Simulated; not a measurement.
# Stack of 1T-ZnBr2 under 1T-ZrSSe, upper layer turned by 180° in a perpendicular field

Aim: how the stack of 1T-ZnBr2 under 1T-ZrSSe, upper layer turned by 180° screens a field along its normal, and what the field does to its bands. A positive field points along +c.

Main program and level: unnamed code; plane-wave DFT, PBE-D3(BJ), built-in PAW.

### 1. The structure

The cell holds 6 atoms: 2 Br, 1 Zn, 1 Se, 1 Zr and 1 S. Cell: a = 3.527 Å, b = 3.527 Å, c = 49.579 Å, α = 90.0°, β = 90.0°, γ = 120.0°. Regions: layer 1: 1T-ZnBr2, 3 atoms (2 Br and 1 Zn); layer 2: 1T-ZrSSe, 3 atoms (1 Se, 1 Zr and 1 S). Vacuum lies along c.

### 2. Relaxation

The starting cell is a guess, so the in-plane lattice and the atoms are relaxed first, with the slab cut off from its images along the normal.

Input file input.yaml:

```yaml
crystal:
  lattice:
    - [3.527297, 0.0, 0.0]
    - [-1.7636485, 3.0547288087, 0.0]
    - [0.0, 0.0, 49.5788905499]
  atoms:
    - { symbol: Br, position: [0.6666666667, 0.3333333333, 0.4064229711] }
    - { symbol: Zn, position: [0.0, 0.0, 0.4349293852] }
    - { symbol: Br, position: [0.3333333333, 0.6666666667, 0.4634357993] }
    - { symbol: Se, position: [0.6666666667, 0.3333333333, 0.526970904] }
    - { symbol: Zr, position: [0.3333333333, 0.6666666667, 0.5627659914] }
    - { symbol: S, position: [0.0, 0.0, 0.5935770289] }
  periodic: [true, true, false]
kpoints:
  mp_grid: { grid: [12, 12, 1] }
hamiltonian:
  xc: pbe
  dispersion: d3bj
scf:
  occupations: { method: fermi_dirac, width: 0.05 }
  convergence: { dr2_threshold: 1.0e-09 }
relax:
  f_tol: 0.004
  max_steps: 90
  cell: {}
output:
  write_potential: true
  write_density: true
  volumetric_format: npy
```

Command:

```sh
$ dft run input.yaml --threads 4 --pin off --max-ram 6144MiB --backend cpu --events-out ev --progress --plain --runs-dir out
```

Numbers of over 12 decimals in the logs are rounded to 6 here.

Log:

```text
Warning: relax.cell: scf.convergence.dr2_threshold = 1e-9 eV is looser than the 1.6143108843e-10 eV advised for a relaxation that steers and ends on the stress (1e-10 eV for each atom of the cell: 6, times the square of relax.cell.stress_2d_tol = 0.05 N/m over 19.3 Å (the atoms' height at the walk's start and 5 Å past either face), 2.594e-2 GPa, over a crystal's default 0.05). What an SCF threshold leaves in a stress goes as its square root, and in the free energy as the threshold itself, and one threshold admits the most on a small cell: [figures from the program's tests cut] Set scf.convergence.dr2_threshold to 1.6143108843e-10 eV or tighter. [rest of the remark cut]
Engine: dft, x86_64-unknown-linux-gnu
Pseudopotentials: kind: paw
Pseudopotential: Br, paw, valence charge 7, recommended cutoff 420 eV (normal), Br.paw
Pseudopotential: Zn, paw, valence charge 12, recommended cutoff 420 eV (normal), Zn.paw
Pseudopotential: Se, paw, valence charge 16, recommended cutoff 420 eV (normal), Se.paw
Pseudopotential: Zr, paw, valence charge 12, recommended cutoff 420 eV (normal), Zr.paw
Pseudopotential: S, paw, valence charge 6, recommended cutoff 420 eV (normal), S.paw
Functional definition: PBE
  parameter kappa = 0.804
  parameter beta = 0.066725
  exchange = pbe_x(kappa = kappa, mu = beta*pi^2/3)
  correlation = pbe_c(beta = beta)
Crystal: 6 atoms, lattice volume = 534.209 Å³
Basis set: ecut = 420 eV, 10359 PW (Γ), exchange–correlation on 48×48×720 points (8 copies of the dense FFT grid, shifted against one another)
Bands: 36, of which v1, the nominal top of the filled ones, is band 30 counted from 1 (29 counted from 0)
Symmetry: 6 space group operations
Space group: P3m1 (ITA 156), of the structure as read, at distance tolerance 8.1e-5 Å
k-points: 19 of 144 (time reversal used)
Non-local potential: Br, projectors of the file, l = 0: 2, l = 1: 2, l = 2: 2
Non-local potential: Zn, projectors of the file, l = 0: 2, l = 1: 2, l = 2: 3, l = 3: 1
Non-local potential: Se, projectors of the file, l = 0: 2, l = 1: 2, l = 2: 3, l = 3: 1
Non-local potential: Zr, projectors of the file, l = 0: 3, l = 1: 2, l = 2: 2, l = 3: 2
Non-local potential: S, projectors of the file, l = 0: 2, l = 1: 2, l = 2: 2
PAW form: soft (Blöchl's): semilocal exchange-correlation on the pseudo side does not see the compensation charge
PAW one-centre angular grid: Br, 110 points (default); XC on 64 Gauss nodes
PAW one-centre angular grid: Zn, 590 points (default); XC on 64 Gauss nodes
PAW one-centre angular grid: Se, 590 points (default); XC on 64 Gauss nodes
PAW one-centre angular grid: Zr, 590 points (default); XC on 64 Gauss nodes
PAW one-centre angular grid: S, 110 points (default); XC on 64 Gauss nodes
Initial density: superposition of atomic densities (neutral atoms: chi_scale 0, normalization atom), corrected by the library's trained network
Initial wavefunctions: pseudopotential atomic-orbital guess
Functional: x = pbe(κ = 0.804, μ = 0.219515), c = pbe(β = 0.066725)
SCF iter   1: F=—  HF=-19448.253045 eV  |F-HF|=—  |Δ(HF+E_count)|=         —  Δρ=1.17e-3  dr2=5.93e-2  ethr=1.77e-3  ⟨swp⟩=17.8  Hψ=5164  notcnv=0  defer=4
preconditioner: auto → LDOS  [metal: Δε(μ)=0.120 eV  Ē_g=9.344 eV  σ=0.050 eV  W_gap=0.43  n_scr=28 (ndim 8)  ℏωp=10.4 eV  f_vac=0.739  D(μ)=0.61/eV (n_scr^D=6)  β→1.0]
SCF iter   2: F=—  HF=-19448.269575 eV  |F-HF|=—  |Δ(HF+E_count)|=   1.65e-2  Δρ=1.73e-3  dr2=1.70e-1  ethr=9.88e-5  ⟨swp⟩=4.1  Hψ=1816  notcnv=0  defer=19
SCF iter   3: F=—  HF=-19448.257130 eV  |F-HF|=—  |Δ(HF+E_count)|=   1.24e-2  Δρ=9.03e-4  dr2=4.39e-2  ethr=9.88e-5  ⟨swp⟩=4.0  Hψ=1366  notcnv=0  defer=18
SCF iter   4: F=—  HF=-19448.249095 eV  |F-HF|=—  |Δ(HF+E_count)|=   8.04e-3  Δρ=2.18e-4  dr2=9.69e-4  ethr=7.32e-5  ⟨swp⟩=3.3  Hψ=1275  notcnv=0  defer=18
SCF iter   5: F=—  HF=-19448.249021 eV  |F-HF|=—  |Δ(HF+E_count)|=   7.41e-5  Δρ=6.54e-5  dr2=2.79e-5  ethr=1.62e-6  ⟨swp⟩=3.2  Hψ=1461  notcnv=0  defer=18
SCF iter   6: F=—  HF=-19448.249046 eV  |F-HF|=—  |Δ(HF+E_count)|=   2.51e-5  Δρ=2.77e-5  dr2=6.10e-6  ethr=4.64e-8  ⟨swp⟩=3.1  Hψ=1506  notcnv=0  defer=18
SCF iter   7: F=—  HF=-19448.249046 eV  |F-HF|=—  |Δ(HF+E_count)|=   1.85e-7  Δρ=1.36e-5  dr2=8.34e-7  ethr=1.02e-8  ⟨swp⟩=2.7  Hψ=1222  notcnv=0  defer=18
SCF iter   8: F=—  HF=-19448.249091 eV  |F-HF|=—  |Δ(HF+E_count)|=   4.54e-5  Δρ=4.70e-6  dr2=6.46e-8  ethr=1.39e-9  ⟨swp⟩=2.9  Hψ=1342  notcnv=0  defer=18
SCF iter   9: F=—  HF=-19448.249092 eV  |F-HF|=—  |Δ(HF+E_count)|=   3.47e-7  Δρ=1.42e-6  dr2=9.62e-9  ethr=1.08e-10  ⟨swp⟩=3.0  Hψ=1391  notcnv=0  defer=18
SCF iter  10: F=-19448.249092 eV  HF=-19448.249092 eV  |F-HF|=1.21e-8  |Δ(HF+E_count)|=   5.25e-8  Δρ=4.46e-7  dr2=6.97e-10  ethr=1.67e-12  ⟨swp⟩=10.3  Hψ=6493  notcnv=0
SCF 1 converged in 10 iterations: F = -19448.249092 eV  dr2 = 6.97e-10
  greatest PAW one-centre occupation: 1.000 electrons in one spin orbital (limit 2), on the Se atom at site 3 (counted from 0), in its partial waves of l = 2
relax step   1: F+E_penalty+E_count = -19448.24909161 eV  Δ(F+E_penalty+E_count) = +0.000e0 eV  max|allowed force component| = 1.461e0 eV/Å  Δτ_max = 0.0000 Å  P = +10.614 N/m  Ω = 534.209 Å³  fix = [c, alpha, beta]  reactions: c +0.000 N/m  (10 SCF iters, accepted)
Crystal: 6 atoms, lattice volume = 576.293 Å³
Basis set: ecut = 420 eV, 11193 PW (Γ), exchange–correlation on 48×48×720 points (8 copies of the dense FFT grid, shifted against one another)
Initial density: handed on by an earlier stage of this run
Initial wavefunctions: those handed on with the density
iter 1 solved again at ethr=1.15e-4 eV; its pass at ethr=3.10e-3 eV (dr2=6.92e-2 eV) is discarded
SCF iter   1: F=—  HF=-19448.725314 eV  |F-HF|=—  |Δ(HF+E_count)|=         —  Δρ=2.93e-3  dr2=6.84e-2  ethr=1.15e-4  ⟨swp⟩=2.6  Hψ=5853  notcnv=0
preconditioner: auto → Resta (q_TF=auto, 1.871 Å⁻¹)  ε∞=2.2  [insulator: Δε(μ)=0.698 eV  Ē_g=9.053 eV  σ=0.050 eV  W_gap=1.00  n_scr=28 (ndim 8)  ℏωp=10.0 eV  f_vac=0.741  D(μ)=0.00/eV (n_scr^D=0)  ε∞_Penn≈2.2  vacuum switching on, ρ_ref=5.9e-3 e/Å³]
SCF iter   2: F=—  HF=-19448.714393 eV  |F-HF|=—  |Δ(HF+E_count)|=   1.09e-2  Δρ=1.54e-3  dr2=2.33e-2  ethr=1.14e-4  ⟨swp⟩=2.3  Hψ=1012  notcnv=0
SCF iter   3: F=—  HF=-19448.714382 eV  |F-HF|=—  |Δ(HF+E_count)|=   1.12e-5  Δρ=9.48e-4  dr2=2.51e-2  ethr=3.89e-5  ⟨swp⟩=2.5  Hψ=1208  notcnv=0
SCF iter   4: F=—  HF=-19448.712473 eV  |F-HF|=—  |Δ(HF+E_count)|=   1.91e-3  Δρ=3.97e-4  dr2=3.98e-3  ethr=3.89e-5  ⟨swp⟩=2.7  Hψ=1096  notcnv=0  defer=12
[...]
relax step   4: F+E_penalty+E_count = -19448.78417405 eV  Δ(F+E_penalty+E_count) = +6.703e-4 eV  max|allowed force component| = 1.025e-1 eV/Å  Δτ_max = 0.1347 Å  P = -0.248 N/m  Ω = 594.596 Å³  energy of the carried Pulay correction = -3.655e-3 eV  fix = [c, alpha, beta]  (12 SCF iters, rejected (line search))
[...]
relax step   5: F+E_penalty+E_count = -19448.78790545 eV  Δ(F+E_penalty+E_count) = -3.061e-3 eV  max|allowed force component| = 1.053e-1 eV/Å  Δτ_max = 0.0236 Å  P = +0.295 N/m  Ω = 590.777 Å³  energy of the carried Pulay correction = -3.436e-3 eV  fix = [c, alpha, beta]  reactions: c +0.000 N/m  (12 SCF iters, accepted)
[...]
relax step   6: F+E_penalty+E_count = -19448.78938763 eV  Δ(F+E_penalty+E_count) = -1.482e-3 eV  max|allowed force component| = 1.096e-2 eV/Å  Δτ_max = 0.0280 Å  P = +0.014 N/m  Ω = 592.788 Å³  energy of the carried Pulay correction = -3.551e-3 eV  fix = [c, alpha, beta]  reactions: c +0.000 N/m  (9 SCF iters, accepted)
[...]
relax step   7: F+E_penalty+E_count = -19448.78942524 eV  Δ(F+E_penalty+E_count) = -3.761e-5 eV  max|allowed force component| = 1.513e-3 eV/Å  Δτ_max = 0.0052 Å  P = -0.001 N/m  Ω = 592.932 Å³  energy of the carried Pulay correction = -3.560e-3 eV  fix = [c, alpha, beta]  reactions: c -0.000 N/m  (8 SCF iters, accepted)
Basis set: ecut = 420 eV, 11649 PW (Γ), exchange–correlation on 50×50×720 points (8 copies of the dense FFT grid, shifted against one another)
Initial wavefunctions: pseudopotential atomic-orbital guess (no wavefunctions were taken with the density)
iter 1 solved again at ethr=1.57e-7 eV; its pass at ethr=3.10e-3 eV (dr2=9.41e-5 eV) is discarded
SCF iter   1: F=—  HF=-19448.777607 eV  |F-HF|=—  |Δ(HF+E_count)|=         —  Δρ=3.43e-4  dr2=2.11e-5  ethr=1.57e-7  ⟨swp⟩=6.0  Hψ=8352  notcnv=0
preconditioner: auto → Resta (q_TF=auto, 1.862 Å⁻¹)  ε∞=2.3  [insulator: Δε(μ)=0.686 eV  Ē_g=8.793 eV  σ=0.050 eV  W_gap=1.00  n_scr=28 (ndim 8)  ℏωp=9.9 eV  f_vac=0.741  D(μ)=0.00/eV (n_scr^D=0)  ε∞_Penn≈2.3  vacuum switching on, ρ_ref=5.6e-3 e/Å³]
SCF iter   2: F=—  HF=-19448.788076 eV  |F-HF|=—  |Δ(HF+E_count)|=   1.05e-2  Δρ=1.79e-4  dr2=1.69e-5  ethr=3.52e-8  ⟨swp⟩=3.1  Hψ=1327  notcnv=0
SCF iter   3: F=—  HF=-19448.791725 eV  |F-HF|=—  |Δ(HF+E_count)|=   3.65e-3  Δρ=7.05e-5  dr2=1.32e-5  ethr=2.81e-8  ⟨swp⟩=2.4  Hψ=1140  notcnv=0
SCF iter   4: F=—  HF=-19448.792632 eV  |F-HF|=—  |Δ(HF+E_count)|=   9.08e-4  Δρ=1.70e-5  dr2=6.01e-6  ethr=2.20e-8  ⟨swp⟩=2.5  Hψ=961  notcnv=0
SCF iter   5: F=—  HF=-19448.792687 eV  |F-HF|=—  |Δ(HF+E_count)|=   5.42e-5  Δρ=4.97e-6  dr2=6.84e-8  ethr=1.00e-8  ⟨swp⟩=2.4  Hψ=1016  notcnv=0
SCF iter   6: F=—  HF=-19448.792739 eV  |F-HF|=—  |Δ(HF+E_count)|=   5.27e-5  Δρ=2.02e-6  dr2=6.78e-9  ethr=1.14e-10  ⟨swp⟩=3.1  Hψ=1538  notcnv=0
SCF iter   7: F=—  HF=-19448.792742 eV  |F-HF|=—  |Δ(HF+E_count)|=   2.54e-6  Δρ=9.30e-7  dr2=1.73e-9  ethr=1.13e-11  ⟨swp⟩=3.8  Hψ=1610  notcnv=0
SCF iter   8: F=-19448.792743 eV  HF=-19448.792743 eV  |F-HF|=2.14e-7  |Δ(HF+E_count)|=   1.08e-6  Δρ=3.00e-7  dr2=8.52e-10  ethr=1.67e-12  ⟨swp⟩=14.9  Hψ=5869  notcnv=0
SCF 8 converged in 8 iterations: F = -19448.792743 eV  dr2 = 8.52e-10
relax step   8: F+E_penalty+E_count = -19448.79274325 eV  Δ(F+E_penalty+E_count) = -3.318e-3 eV  max|allowed force component| = 2.733e-3 eV/Å  Δτ_max = 0.0000 Å  P = -0.003 N/m  Ω = 592.932 Å³  fix = [c, alpha, beta]  reactions: c -0.000 N/m  stress off target by 3.27e-3 N/m on what of the cell is left free  SCF on the basis re-selected at this cell (its energy is not comparable with the rows above)  (8 SCF iters)
basis re-selected at this cell: Δ(F+E_penalty+E_count) = -3.318e-3 eV, ΔP = -0.003 N/m vs the last step (what re-selecting the basis moved, of the pressure what is left beyond the Pulay correction that the steps carried, after the strain that the cell walked since its last selection, with what the two solves' SCF thresholds leave and, on support functions, any second-order correction that the steps lacked; it is no measure of the basis error at this ecutwfc). The dense FFT grid was sized anew with the basis: this SCF ran on 25×25×360 points, the steps before it on 24×24×360, so part of this shift can come from that change (see relax.cell in the input reference). [rest of the remark cut]
WARN: The input density's exchange-correlation potential varies sharply where the density is thin. Do not read a vacuum level from v_tot or v_xc, or from such a field of the output density. On a cell that repeats whose density bears no net charge and no dipole along the vacuum's axis use v_es (v_loc + v_h of the components); under efield.dipole_correction with no amplitude use v_es + v_field, which holds any external [...]
SCF converged after 8 iterations
Free energy (F): -19448.792743 eV
Harris-Foulkes:  -19448.792743 eV  (|F-HF|=2.14e-7)
Internal energy: -19448.792703 eV  (E = F + TS)
E sigma→0 (E₀):  -19448.792723 eV
Entropy (-TS):   -0.000040 eV (-0.007 meV/atom)
Fermi energy:    -5.498930 eV
--- Per-component energies (eV) ---
  E_band       = -1313.685009
  E_kinetic    = 955.829185
  E_local      = -246053.510690  (includes V_loc(G=0)·N_el)
  E_nonlocal   = 269.590825
  E_hartree    = 122220.954665
  E_xc         = -1028.494899
  E_vxc        = -634.798278  (∫ρ·V_xc dr)
  E_paw        = -11790.384462  (= ΣΔE_a)
  E_vpaw       = -292.698302  (= ΣTr[D̂ρ^β])
  E_aug_tail   = -0.000936  (compensation charges beyond the density's cutoff)
  E_ewald      = 115978.870763
  E_disp       = -1.647154  (pairwise vdW)
  E_smearing   = -0.000040  (= −TS)
  E_closure    = 0.000000  (closes the sum)
  Σ components = -19448.792743   (vs F -19448.792743, Δ=0.00e0)
--- Forces (eV/Å), atoms counted from 1 ---
  atom   1  Br     0.00000000    -0.00000000     0.00121554
  atom   2  Zn     0.00000000     0.00000000    -0.00057443
  atom   3  Br     0.00000000     0.00000000    -0.00273434
  atom   4  Se     0.00000000    -0.00000000     0.00016534
  atom   5  Zr     0.00000000     0.00000000     0.00142947
  atom   6  S      0.00000000     0.00000000     0.00049162
  max |Σ_I F_I| component: 6.80e-6 eV/Å
--- 2D stress c σ (N/m, compression-positive) ---
       -0.003271      -0.000000       0.000000
       -0.000000      -0.003271       0.000000
        0.000000       0.000000      -0.000000
  P = ½ c Tr σ = -0.0033 N/m
--- Band table (eV; the first three rows and the last of 19) ---
  k-point 0: bands = [... 26 lower, -6.9664, -6.7645, -5.8175, -5.8175, -4.5475, -4.5475, -3.7896, -3.1316, ... 2 higher]
  k-point 1: bands = [... 26 lower, -6.9535, -6.6224, -6.3382, -6.0518, -4.4706, -4.2759, -3.6387, -2.8904, ... 2 higher]
  k-point 2: bands = [... 26 lower, -7.2954, -6.9776, -6.4349, -6.4229, -4.5567, -3.7986, -3.3396, -2.5305, ... 2 higher]
  k-point 18: bands = [... 26 lower, -7.9787, -7.9639, -7.4942, -7.4326, -3.8017, -3.3158, -3.1068, -2.6637, ... 2 higher]
  the weakly bound empty levels are not read free of the cell's end (no_gap_told)
--- Relaxed structure (7 steps of the walk, 6 accepted, 1 SCFs on fresh bases) ---
  F+E_penalty+E_count = -19448.79274325 eV   max|allowed force component| = 2.733e-3 eV/Å   (the final SCF, on the basis selected at the relaxed cell)
  cell:  # Å, volume = 592.9316 Å³
    - [3.716110, 6.987486790669609e-18, 0]
    - [-1.858055, 3.218246, 0]
    - [0, 0, 49.5788905499]
  atoms:
    - { symbol: Br, position: [0.666667, 0.333333, 0.404943] }
    - { symbol: Zn, position: [5.025817095738074e-19, 0, 0.435251] }
    - { symbol: Br, position: [0.333333, 0.666667, 0.465441] }
    - { symbol: Se, position: [0.666667, 0.333333, 0.529426] }
    - { symbol: Zr, position: [0.333333, 0.666667, 0.562471] }
    - { symbol: S, position: [-4.693564389932511e-18, 0, 0.590569] }
```

Wall time 5 min (4 threads of Intel Xeon at 2.50GHz (Skylake/Cascade Lake), shared host); peak memory 1.2 GiB.

Step by step:

| step | energy less that of the first step (eV) | largest force component (eV/Å) | volume (Å³) |
| --- | --- | --- | --- |
| 1 | 0.0000 | 1.4607 | 534.21 |
| 2 | -0.4631 | 1.0004 | 576.29 |
| 3 | -0.5358 | 0.1485 | 587.69 |
| 4 | -0.5351 | 0.1025 | 594.60 |
| 5 | -0.5388 | 0.1053 | 590.78 |
| 6 | -0.5403 | 0.0110 | 592.79 |
| 7 | -0.5403 | 0.0015 | 592.93 |
| 8* | -0.5437 | 0.0027 | 592.93 |

Relaxation steps marked * repeat the geometry before them on a plane-wave basis chosen anew for their cell, so energy and pressure can jump there. Relaxation step 4 was tried and not accepted.

Forces are held to the 6 operations that the run works with; a distortion that breaks them can't arise in this run.

| cell as run | before | after | change |
| --- | --- | --- | --- |
| a (Å) | 3.527 | 3.716 | +5.4 % |
| b (Å) | 3.527 | 3.716 | +5.4 % |

The atoms that moved most (Å, along periodic axes as changes of fractional coordinates times the final cell, across vacuum about the mean position):

| atom | dx | dy | dz | length |
| --- | --- | --- | --- | --- |
| S6 | 0.000 | 0.000 | -0.149 | 0.149 |
| Se4 | 0.000 | 0.000 | 0.122 | 0.122 |
| Br3 | 0.000 | 0.000 | 0.099 | 0.099 |
| Br1 | 0.000 | 0.000 | -0.073 | 0.073 |
| Zn2 | 0.000 | 0.000 | 0.016 | 0.016 |
| Zr5 | 0.000 | 0.000 | -0.015 | 0.015 |

The relaxed structure:

```xyz
6
Lattice="3.7161 0.0000 0.0000 -1.8581 3.2182 0.0000 0.0000 0.0000 49.5789" Properties=species:S:1:pos:R:3
Br    1.8581    1.0727   20.0766
Zn    0.0000    0.0000   21.5793
Br    0.0000    2.1455   23.0760
Se    1.8581    1.0727   26.2484
Zr    0.0000    2.1455   27.8867
S     0.0000    0.0000   29.2798
```

The lattice constant a goes from 3.527 to 3.716 Å.

(Continued in part 2 of 2.)

[Logs are printed without paths, hosts, clocks, repeated set-up lines and the standing remarks that a program may print on its own settings, such as how far it seeks lower states.]

[Hosts, paths, dates, database ids (printed as entryN), source tags and the programs' standing remarks are cut or masked in the printed files.]

[Maps of the electrostatic potential energy from the program leave out the sawtooth potential of an applied field or a dipole correction, so their vacuum need not be flat; planar profiles and work functions include it.]
